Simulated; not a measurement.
**Mo(110) / 4.5 Å vacuum / Mo(110): how long must the leads be?**

How does the current of Mo(110) / 4.5 Å vacuum / Mo(110) move with the leads' length?

Main program and level: unnamed code; plane-wave DFT, PBE, PAW files; density and current solved under bias between two reservoirs (Landauer), atoms on ideal sites.

## Step 1: The starting structure

The cell holds 16 atoms: 16 Mo. Its edges and angles: a = 2.725 Å, b = 2.725 Å, c = 49.654 Å, α = 90.0°, β = 90.0°, γ = 109.5°. It derives from Mo. Regions: left lead, 8 atoms (8 Mo); right lead, 8 atoms (8 Mo). Vacuum lies along c.

Structure file:

```cif
data_structure
_symmetry_space_group_name_H-M 'P 1'
_symmetry_Int_Tables_number 1
_cell_length_a 2.7254
_cell_length_b 2.7254
_cell_length_c 49.6537
_cell_angle_alpha 90.000
_cell_angle_beta 90.000
_cell_angle_gamma 109.471
_cell_volume 347.72
loop_
_atom_site_label
_atom_site_type_symbol
_atom_site_fract_x
_atom_site_fract_y
_atom_site_fract_z
_atom_site_occupancy
Mo1 Mo 0.00000 0.00000 0.14098 1
Mo2 Mo 0.50000 0.50000 0.18579 1
Mo3 Mo 0.00000 0.00000 0.23061 1
Mo4 Mo 0.50000 0.50000 0.27542 1
Mo5 Mo 0.00000 0.00000 0.32024 1
Mo6 Mo 0.50000 0.50000 0.36505 1
Mo7 Mo 0.00000 0.00000 0.40987 1
Mo8 Mo 0.50000 0.50000 0.45469 1
Mo9 Mo 0.50000 0.50000 0.54531 1
Mo10 Mo 0.00000 0.00000 0.59013 1
Mo11 Mo 0.50000 0.50000 0.63495 1
Mo12 Mo 0.00000 0.00000 0.67976 1
Mo13 Mo 0.50000 0.50000 0.72458 1
Mo14 Mo 0.00000 0.00000 0.76939 1
Mo15 Mo 0.50000 0.50000 0.81421 1
Mo16 Mo 0.00000 0.00000 0.85902 1
```

## Step 2: Leads of 15.6 Å

The density is solved on a 8×8 mesh with one point along the slab's normal, since vacuum closes the cell; the transmission takes a finer 16×16 mesh, because tunnelling weighs small parts of the zone. The current is taken at 300 K, and the energy step of 0.036 eV resolves that Fermi function; the density is filled with the wider smearing of 0.1 eV, which the coarser mesh needs. The outer part of each lead acts as a reservoir. Here each lead spans 15.6 Å between its outer planes; longer leads screen the junction better and cost more bands and plane waves.

The input, input.yaml:

```yaml
crystal:
  lattice:
    - [1.5735, -2.2252650404, 0.0]
    - [1.5735, 2.2252650404, 0.0]
    - [0.0, 0.0, 49.6537105655]
  atoms:
    - { symbol: Mo, position: [0.0, 0.0, 0.1409763726] }
    - { symbol: Mo, position: [0.5, 0.5, 0.1857920573] }
    - { symbol: Mo, position: [0.0, 0.0, 0.2306077421] }
    - { symbol: Mo, position: [0.5, 0.5, 0.2754234269] }
    - { symbol: Mo, position: [0.0, 0.0, 0.3202391116] }
    - { symbol: Mo, position: [0.5, 0.5, 0.3650547964] }
    - { symbol: Mo, position: [0.0, 0.0, 0.4098704812] }
    - { symbol: Mo, position: [0.5, 0.5, 0.454686166] }
    - { symbol: Mo, position: [0.5, 0.5, 0.545313834] }
    - { symbol: Mo, position: [0.0, 0.0, 0.5901295188] }
    - { symbol: Mo, position: [0.5, 0.5, 0.6349452036] }
    - { symbol: Mo, position: [0.0, 0.0, 0.6797608884] }
    - { symbol: Mo, position: [0.5, 0.5, 0.7245765731] }
    - { symbol: Mo, position: [0.0, 0.0, 0.7693922579] }
    - { symbol: Mo, position: [0.5, 0.5, 0.8142079427] }
    - { symbol: Mo, position: [0.0, 0.0, 0.8590236274] }
kpoints:
  mp_grid: { grid: [8, 8, 1] }
hamiltonian:
  xc: pbe
scf:
  occupations: { method: fermi_dirac, width: 0.1 }
  max_iter: 80
output:
  current_voltage:
    leads: [[3, 5], [11, 13]]
    bias: [0.5]
    kmesh: [16, 16]
    de: 0.036
    electrode_ends: [7, 8]
  write_potential: true
  write_density: true
  volumetric_format: npy
```

Launch:

```
> dft run input.yaml --threads 4 --pin off --max-ram 15360MiB --backend cpu --events-out ev --progress --plain --runs-dir out
```

Numbers of over 12 decimals in the logs are rounded to 6 here.

What it wrote:

```text
Engine: dft, aarch64-unknown-linux-gnu
Pseudopotentials: kind: paw
Pseudopotential: Mo, paw, valence charge 14, recommended cutoff 420 eV (normal), Mo.paw
Functional definition: PBE
  parameter kappa = 0.804
  parameter beta = 0.066725
  exchange = pbe_x(kappa = kappa, mu = beta*pi^2/3)
  correlation = pbe_c(beta = beta)
Crystal: 16 atoms, lattice volume = 347.720 Å³
Basis set: ecut = 420 eV, 6931 PW (Γ)
Bands: 135, of which v1, the nominal top of the filled ones, is band 112 counted from 1 (111 counted from 0)
Symmetry: 8 space group operations
Space group: Cmmm (ITA 65), of the structure as read, at distance tolerance 7.0e-5 Å
k-points: 21 of 64
Non-local potential: Mo, projectors of the file, l = 0: 3, l = 1: 2, l = 2: 2, l = 3: 1
PAW form: soft (Blöchl's): semilocal exchange-correlation on the pseudo side does not see the compensation charge
PAW one-centre angular grid: Mo, 590 points (default); XC on 64 Gauss nodes
Initial density: superposition of atomic densities (neutral atoms: chi_scale 0, normalization atom), corrected by the library's trained network
Initial wavefunctions: pseudopotential atomic-orbital guess
Functional: x = pbe(κ = 0.804, μ = 0.219515), c = pbe(β = 0.066725)
SCF iter   1: F=—  HF=-79291.672415 eV  |F-HF|=—  |Δ(HF+E_count)|=         —  Δρ=4.33e-3  dr2=6.74e-1  ethr=1.77e-3  ⟨swp⟩=8.3  Hψ=12766  notcnv=0  defer=1
preconditioner: auto → LDOS  [metal: Δε(μ)=0.009 eV  Ē_g=4.103 eV  σ=0.100 eV  W_gap=0.02  n_scr=84 (ndim 8)  ℏωp=19.5 eV  f_vac=0.230  D(μ)=12.94/eV (n_scr^D=92)  β→1.0]
SCF iter   2: F=—  HF=-79291.662432 eV  |F-HF|=—  |Δ(HF+E_count)|=   9.98e-3  Δρ=1.58e-3  dr2=2.59e-2  ethr=3.01e-4  ⟨swp⟩=1.3  Hψ=3428  notcnv=0
SCF iter   3: F=—  HF=-79291.659825 eV  |F-HF|=—  |Δ(HF+E_count)|=   2.61e-3  Δρ=5.21e-4  dr2=2.79e-3  ethr=1.16e-5  ⟨swp⟩=2.6  Hψ=4787  notcnv=0
SCF iter   4: F=—  HF=-79291.659546 eV  |F-HF|=—  |Δ(HF+E_count)|=   2.79e-4  Δρ=1.22e-4  dr2=1.29e-4  ethr=1.24e-6  ⟨swp⟩=2.5  Hψ=4249  notcnv=0
SCF iter   5: F=—  HF=-79291.659544 eV  |F-HF|=—  |Δ(HF+E_count)|=   2.34e-6  Δρ=5.07e-5  dr2=2.79e-5  ethr=5.75e-8  ⟨swp⟩=3.1  Hψ=5168  notcnv=0
SCF iter   6: F=—  HF=-79291.659786 eV  |F-HF|=—  |Δ(HF+E_count)|=   2.42e-4  Δρ=2.12e-5  dr2=5.35e-6  ethr=1.25e-8  ⟨swp⟩=2.0  Hψ=4010  notcnv=0
SCF iter   7: F=—  HF=-79291.659786 eV  |F-HF|=—  |Δ(HF+E_count)|=   1.52e-7  Δρ=7.30e-6  dr2=6.53e-7  ethr=2.39e-9  ⟨swp⟩=2.3  Hψ=4061  notcnv=0
SCF iter   8: F=-79291.659786 eV  HF=-79291.659786 eV  |F-HF|=4.30e-8  |Δ(HF+E_count)|=   3.50e-8  Δρ=2.57e-6  dr2=7.55e-8  ethr=4.46e-11  ⟨swp⟩=8.6  Hψ=8511  notcnv=0
SCF 1 converged in 8 iterations: F = -79291.659786 eV  dr2 = 7.55e-8
  greatest PAW one-centre occupation: 0.998 electrons in one spin orbital (limit 2), on the Mo atom at site 15 (counted from 0), in its partial waves of l = 0
bias +0 V, iteration  1: dr2 2.48e-2 eV, mean Fermi level 13.9447 eV
bias +0 V, iteration  2: dr2 3.24e-3 eV, mean Fermi level 13.9486 eV
bias +0 V, iteration  3: dr2 4.23e-4 eV, mean Fermi level 13.9486 eV
bias +0 V, iteration  4: dr2 1.19e-5 eV, mean Fermi level 13.9489 eV
bias +0 V, iteration  5: dr2 1.70e-6 eV, mean Fermi level 13.9491 eV
bias +0 V, iteration  6: dr2 1.08e-7 eV, mean Fermi level 13.9492 eV
bias +0 V, iteration  7: dr2 1.47e-8 eV, mean Fermi level 13.9492 eV
bias +0.5 V, iteration  1: dr2 1.11e2 eV, mean Fermi level 13.9172 eV
bias +0.5 V, iteration  2: dr2 2.43e1 eV, mean Fermi level 13.9427 eV
bias +0.5 V, iteration  3: dr2 1.92e-1 eV, mean Fermi level 13.9513 eV
bias +0.5 V, iteration  4: dr2 3.29e-2 eV, mean Fermi level 13.9520 eV
bias +0.5 V, iteration  5: dr2 1.29e-3 eV, mean Fermi level 13.9512 eV
bias +0.5 V, iteration  6: dr2 2.39e-4 eV, mean Fermi level 13.9512 eV
bias +0.5 V, iteration  7: dr2 1.91e-5 eV, mean Fermi level 13.9511 eV
bias +0.5 V, iteration  8: dr2 1.18e-6 eV, mean Fermi level 13.9511 eV
bias +0.5 V, iteration  9: dr2 1.23e-7 eV, mean Fermi level 13.9511 eV
bias +0.5 V, iteration 10: dr2 1.12e-8 eV, mean Fermi level 13.9511 eV
transmission: 247 of 2409 steps passed
transmission: 482 of 2409 steps passed
[...]
transmission: 2409 of 2409 steps passed
WARN: The output density's exchange-correlation potential varies sharply where the density is thin. Do not read a vacuum level from v_tot or v_xc, or from such a field of the output density. On a cell that repeats whose density bears no net charge and no dipole along the vacuum's axis use v_es (v_loc + v_h of the components); under efield.dipole_correction with no amplitude use v_es + v_field, which holds any externa [...]
SCF converged after 8 iterations
Free energy (F): -79291.659786 eV
Harris-Foulkes:  -79291.659786 eV  (|F-HF|=4.30e-8)
Internal energy: -79291.237340 eV  (E = F + TS)
E sigma→0 (E₀):  -79291.448563 eV
Entropy (-TS):   -0.422445 eV (-26.403 meV/atom)
Fermi energy:    13.945299 eV
--- Per-component energies (eV) ---
  E_band       = -2462.094657
  E_kinetic    = 7045.471793
  E_local      = -269859.536086  (includes V_loc(G=0)·N_el)
  E_nonlocal   = 2286.907755
  E_hartree    = 132012.336604
  E_xc         = -2929.965146
  E_vxc        = -3656.146473  (∫ρ·V_xc dr)
  E_paw        = -51220.442313  (= ΣΔE_a)
  E_vpaw       = -2303.553777  (= ΣTr[D̂ρ^β])
  E_aug_tail   = 0.000664  (compensation charges beyond the density's cutoff)
  E_ewald      = 103373.989389
  E_smearing   = -0.422445  (= −TS)
  E_closure    = 0.000000  (closes the sum)
  Σ components = -79291.659786   (vs F -79291.659786, Δ=0.00e0)
--- Band table (eV; the first three rows and the last of 21) ---
  k-point 0: bands = [... 108 lower, 12.9947, 13.1429, 13.1437, 13.3873, 13.7902, 13.8219, 13.8236, 14.2810, ... 19 higher]
  k-point 1: bands = [... 108 lower, 12.9852, 13.1106, 13.1352, 13.3327, 13.5204, 13.6580, 13.6805, 13.8905, ... 19 higher]
  k-point 2: bands = [... 108 lower, 12.4454, 12.6735, 12.6737, 12.9168, 14.1155, 14.4195, 14.4198, 14.6558, ... 19 higher]
  k-point 20: bands = [... 108 lower, 14.7304, 14.8212, 14.9543, 14.9707, 15.1393, 15.2304, 15.2428, 15.2577, ... 19 higher]
--- Current–voltage curve ---
  leads      : [3, 5] from 7.00 to 22.58 and [11, 13] from 27.08 to 42.65 Å, reservoirs outside 16.58 and 33.08
  electrodes : end at 22.58 and 27.08 Å
  density    : 302 bands, filled at a thermal energy of 1.000e-1 eV; current at 300 K
  bias (V)   current (A)   every other point   every other energy   edges, levels   drop (V)   electrons moved   misfit (meV)   iterations
        +0      0.0000e0            0.0000e0             0.0000e0        0.0000e0     +0.000            0.00e0         2832.5   7
      +0.5     6.6457e-6           6.0337e-6            6.6411e-6       2.3269e-8     +0.388           2.42e-3         2872.8   10
  At 0 V the conductance is 1.6036e-5 S, 2.2899e14 S/m².
```

Elapsed: 8 min, on 4 threads of Arm Neoverse V1, shared host; peak memory 4.1 GiB.

The run finished; it serves as a test, and its numbers are not taken as the result.

## Step 3: Leads of 22.2 Å

Here each lead spans 22.2 Å between its outer planes; longer leads screen the junction better and cost more bands and plane waves.

System of this step: Mo(110) / 4.5 Å vacuum / Mo(110). The cell holds 22 atoms: 22 Mo. Cell: a = 2.725 Å, b = 2.725 Å, c = 63.005 Å, α = 90.0°, β = 90.0°, γ = 109.5°. It derives from Mo. Regions: left lead, 11 atoms (11 Mo); right lead, 11 atoms (11 Mo). Vacuum lies along c.

The input, input.yaml:

```yaml
crystal:
  lattice:
    - [1.5735, -2.2252650404, 0.0]
    - [1.5735, 2.2252650404, 0.0]
    - [0.0, 0.0, 63.0053008079]
  atoms:
    - { symbol: Mo, position: [0.0, 0.0, 0.111101763] }
    - { symbol: Mo, position: [0.5, 0.5, 0.1464204586] }
    - { symbol: Mo, position: [0.0, 0.0, 0.1817391542] }
    - { symbol: Mo, position: [0.5, 0.5, 0.2170578498] }
    - { symbol: Mo, position: [0.0, 0.0, 0.2523765454] }
    - { symbol: Mo, position: [0.5, 0.5, 0.287695241] }
    - { symbol: Mo, position: [0.0, 0.0, 0.3230139366] }
    - { symbol: Mo, position: [0.5, 0.5, 0.3583326322] }
    - { symbol: Mo, position: [0.0, 0.0, 0.3936513278] }
    - { symbol: Mo, position: [0.5, 0.5, 0.4289700234] }
    - { symbol: Mo, position: [0.0, 0.0, 0.464288719] }
    - { symbol: Mo, position: [0.0, 0.0, 0.535711281] }
    - { symbol: Mo, position: [0.5, 0.5, 0.5710299766] }
    - { symbol: Mo, position: [0.0, 0.0, 0.6063486722] }
    - { symbol: Mo, position: [0.5, 0.5, 0.6416673678] }
    - { symbol: Mo, position: [0.0, 0.0, 0.6769860634] }
    - { symbol: Mo, position: [0.5, 0.5, 0.712304759] }
    - { symbol: Mo, position: [0.0, 0.0, 0.7476234546] }
    - { symbol: Mo, position: [0.5, 0.5, 0.7829421502] }
    - { symbol: Mo, position: [0.0, 0.0, 0.8182608458] }
    - { symbol: Mo, position: [0.5, 0.5, 0.8535795414] }
    - { symbol: Mo, position: [0.0, 0.0, 0.888898237] }
kpoints:
  mp_grid: { grid: [8, 8, 1] }
hamiltonian:
  xc: pbe
scf:
  occupations: { method: fermi_dirac, width: 0.1 }
  max_iter: 80
output:
  current_voltage:
    leads: [[4, 6], [15, 17]]
    bias: [0.5]
    kmesh: [16, 16]
    de: 0.036
    electrode_ends: [10, 11]
  write_potential: true
  write_density: true
  volumetric_format: npy
```

What it wrote:

```text
[...]
Crystal: 22 atoms, lattice volume = 441.220 Å³
Basis set: ecut = 420 eV, 8793 PW (Γ)
Bands: 185, of which v1, the nominal top of the filled ones, is band 154 counted from 1 (153 counted from 0)
Symmetry: 8 space group operations
[...]
k-points: 21 of 64
[...]
SCF iter   1: F=—  HF=-109027.811926 eV  |F-HF|=—  |Δ(HF+E_count)|=         —  Δρ=4.11e-3  dr2=7.51e-1  ethr=1.77e-3  ⟨swp⟩=8.8  Hψ=17635  notcnv=0
[...]
SCF iter   8: F=-109027.800826 eV  HF=-109027.800826 eV  |F-HF|=3.89e-8  |Δ(HF+E_count)|=   1.39e-8  Δρ=2.18e-6  dr2=6.75e-8  ethr=3.25e-11  ⟨swp⟩=10.4  Hψ=12054  notcnv=0
SCF 1 converged in 8 iterations: F = -109027.800826 eV  dr2 = 6.75e-8
[...]
bias +0 V, iteration  1: dr2 1.79e-2 eV, mean Fermi level 15.4661 eV
bias +0 V, iteration  2: dr2 1.07e-3 eV, mean Fermi level 15.4672 eV
bias +0 V, iteration  3: dr2 1.48e-4 eV, mean Fermi level 15.4679 eV
bias +0 V, iteration  4: dr2 2.76e-6 eV, mean Fermi level 15.4681 eV
bias +0 V, iteration  5: dr2 3.21e-7 eV, mean Fermi level 15.4682 eV
bias +0 V, iteration  6: dr2 5.43e-8 eV, mean Fermi level 15.4683 eV
bias +0.5 V, iteration  1: dr2 2.38e2 eV, mean Fermi level 15.4437 eV
bias +0.5 V, iteration  2: dr2 3.53e1 eV, mean Fermi level 15.4659 eV
bias +0.5 V, iteration  3: dr2 1.89e0 eV, mean Fermi level 15.4687 eV
bias +0.5 V, iteration  4: dr2 2.26e-2 eV, mean Fermi level 15.4689 eV
bias +0.5 V, iteration  5: dr2 1.74e-3 eV, mean Fermi level 15.4686 eV
bias +0.5 V, iteration  6: dr2 3.05e-4 eV, mean Fermi level 15.4686 eV
bias +0.5 V, iteration  7: dr2 6.80e-5 eV, mean Fermi level 15.4685 eV
bias +0.5 V, iteration  8: dr2 1.25e-6 eV, mean Fermi level 15.4685 eV
bias +0.5 V, iteration  9: dr2 1.81e-7 eV, mean Fermi level 15.4685 eV
bias +0.5 V, iteration 10: dr2 2.72e-8 eV, mean Fermi level 15.4685 eV
transmission: 296 of 2920 steps passed
transmission: 584 of 2920 steps passed
[...]
transmission: 2920 of 2920 steps passed
[...]
SCF converged after 8 iterations
Free energy (F): -109027.800826 eV
[...]
Internal energy: -109027.246406 eV  (E = F + TS)
E sigma→0 (E₀):  -109027.523616 eV
Entropy (-TS):   -0.554420 eV (-25.201 meV/atom)
Fermi energy:    15.466577 eV
[...]
--- Band table (eV; the first three rows and the last of 21) ---
  k-point 0: bands = [... 150 lower, 14.5837, 14.8077, 14.8084, 14.8877, 15.1975, 15.3264, 15.3277, 15.5664, ... 27 higher]
  k-point 1: bands = [... 150 lower, 14.5842, 14.7042, 14.8314, 14.9097, 14.9550, 15.1177, 15.2316, 15.3465, ... 27 higher]
  k-point 2: bands = [... 150 lower, 13.9803, 14.1972, 14.1972, 14.4417, 15.6385, 15.9415, 15.9416, 16.1732, ... 27 higher]
  k-point 20: bands = [... 150 lower, 16.2674, 16.2694, 16.4452, 16.5260, 16.7132, 16.7243, 16.7364, 16.7436, ... 27 higher]
--- Current–voltage curve ---
[...]
electrodes : end at 29.25 and 33.75 Å
  density    : 355 bands, filled at a thermal energy of 1.000e-1 eV; current at 300 K
[...]
At 0 V the conductance is 1.6224e-5 S, 2.3168e14 S/m².
```

Wall time 12 min (4 threads); peak memory 5.9 GiB; 42 min of CPU time.

This step gave:

* free energy: -109027.8008 eV
* energy at zero smearing: -109027.5236 eV
* Fermi energy: 15.47 eV
* conductance at 0 V: 2.32e14 S/m²
* conductance at 0 V per cell: 0.2094 G₀
* current at 0.5 V: 6.59e-6 A
* voltage drop at 0.5 V: 0.4037 V
* cell area: 7.003 Å²
* I/V at the lowest positive bias, per cell: 0.1701 G₀

Cell area 7.003 Å². Current through one cell, I against bias:

```tsv
bias (V)	current through one cell, I (μA)
0.000	0
0.500	6.59
```

Curves for up to five of the biases; the window between the two Fermi levels is ±V/2. Table of transmission per spin, zone mean by energy, zero at the mean Fermi level; read off at these points:

```tsv
energy (eV)	0 V	0.5 V
-0.540	-	0.119
-0.504	-	0.104
-0.432	-	0.114
-0.396	-	0.121
-0.324	-	0.116
-0.288	0.147	0.119
-0.216	0.143	0.120
-0.180	0.153	0.132
-0.144	0.165	0.133
-0.072	0.214	0.135
-0.036	0.209	0.147
0.000	0.205	0.154
0.036	0.209	0.174
0.072	0.216	0.196
0.144	0.240	0.205
0.180	0.255	0.208
0.216	0.287	0.227
0.288	0.307	0.266
0.324	-	0.270
0.396	-	0.251
0.432	-	0.266
0.504	-	0.293
0.540	-	0.303
```

Open channels of the leads at 0 V, zone mean against energy, zero at the Fermi level:

```tsv
energy (eV)	channels left	channels right
-0.288	1.01	1.01
-0.252	0.961	0.961
-0.216	0.977	0.977
-0.180	1.04	1.04
-0.144	1.02	1.02
-0.108	1.12	1.12
-0.072	1.12	1.12
-0.036	1.10	1.10
0.000	1.10	1.10
0.036	1.09	1.09
0.072	1.07	1.07
0.108	1.09	1.09
0.144	1.12	1.12
0.180	1.12	1.12
0.216	1.18	1.18
0.252	1.22	1.22
0.288	1.32	1.32
```

The Hartree potential energy less that at 0 V, planar mean, 0.5 V by z:

z (Å), Hartree potential energy less that at 0 V, planar mean, 0.5 V (eV) and a bar from the least value:
```
        2      0.100 #####################
        4      0.198 ###########################
        6      0.254 ##############################
        8      0.250 ##############################
       10      0.249 ##############################
       12      0.246 ##############################
       14      0.242 #############################
       16      0.232 #############################
       18      0.225 ############################
       20      0.214 ############################
       22      0.203 ###########################
       24      0.187 ##########################
       26      0.167 #########################
       28      0.146 ########################
       30      0.139 #######################
       32     -0.067 ###########
       34     -0.139 #######
       36     -0.164 #####
       38     -0.165 #####
       40     -0.193 ###
       42     -0.203 ###
       44     -0.215 ##
       46     -0.228 #
       48     -0.235 #
       50     -0.243 
       52     -0.247 
       54     -0.249 
       56     -0.250 
       58     -0.240 #
       60     -0.153 ######
       62     -0.052 ############
```

The biased cycles converged, and the potential of a lead differs from one period to the next by at most 102 meV, more than the few hundredths of an eV wanted.

(Part 1 of 2 ends here.)

[Logs are printed without paths, hosts, clocks, repeated set-up lines and the standing remarks that a program may print on its own settings, such as how far it seeks lower states.]

[Hosts, paths, dates, database ids (printed as entryN), source tags and the programs' standing remarks are cut or masked in the printed files.]
